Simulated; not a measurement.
Related calculations, starting from Ga2S3 (alpha (ferroelectric) quintuple layer).

The cell holds 5 atoms: 3 S and 2 Ga. Its edges and angles: a = 3.646 Å, b = 3.646 Å, c = 35.100 Å, α = 90.0°, β = 90.0°, γ = 120.0°. Vacuum lies along c.

```xyz
5
Lattice="3.6458 0.0000 0.0000 -1.8229 3.1574 0.0000 0.0000 0.0000 35.1000" Properties=species:S:1:pos:R:3
S     0.0000    0.0000   20.5257
Ga    0.0000    2.1049   19.4741
S     0.0000    2.1049   17.2575
Ga    1.8229    1.0525   15.7111
S     0.0000    0.0000   14.5743
```

The structure was relaxed with PBE. The runs that relaxed it are not among those shown.

G0W0 on PBE, 6×6×1 mesh, PAW set soft_1 files, bands and screening cutoff raised together. Program: an electronic-structure code.

| run | 1000 / bands | G0W0 gap (eV) |
| --- | --- | --- |
| 905 bands, 97.5 eV | 1.105 | 3.030 |
| 245 bands, 39 eV | 4.082 | 2.977 |
| 101 bands, 19.5 eV | 9.901 | 3.043 |

Fit the values against 1000 / bands by a straight line and predict the withheld run, 502 bands, 65 eV (1000 / bands = 1.992). How good is the prediction?

Least squares: the means are x = 5.029 and y = 3.016 eV; Σ(x − x̄)(y − ȳ) = 0.1159 and Σ(x − x̄)² = 40.03, so the slope is 0.002894.

G0W0: 3.002 +0.00289 x eV, with an r.m.s. residual of 0.027 eV. It predicts 3.008 eV; the run gave 3.015 eV, a miss of +0.007 eV, 11 % of the range of the series.

With all rows in place the slope between neighbours lies between -0.0185 and +0.01142, so the series is no line and its intercept is not to be trusted.

Limits: not at the basis limit; coarse mesh for a sheet; no spin-orbit coupling.

[Paths, hosts, dates, memory and timing lines, banners, echoed tables and standing remarks are left out of the program output.]

Measured cost of this study's runs, whether or not they are used above (G0W0, PBE, Ga2S3, 5 atoms, k-mesh 6×6×1, cutoff 420 eV, contour deformation), all on 4 threads of Arm Neoverse V2, shared host:

| empty bands | screening cutoff | wall time |
| --- | --- | --- |
| 480 | 65 eV | 5.7 min |
| 223 | 39 eV | 79 s |
| 79 | 19.5 eV | 27 s |
| 883 | 97.5 eV | 21 min |

[Logs are printed without paths, hosts, clocks, repeated set-up lines and the standing remarks that a program may print on its own settings, such as how far it seeks lower states.]

[Runs of the session that timed out or met a known fault of the program may be left out.]

[Cells called generated may have been cut or substituted from an entry of the Crystallography Open Database or the Materials Project.]

[Hosts, paths, dates, database ids (printed as entryN), source tags and the programs' standing remarks are cut or masked in the printed files.]
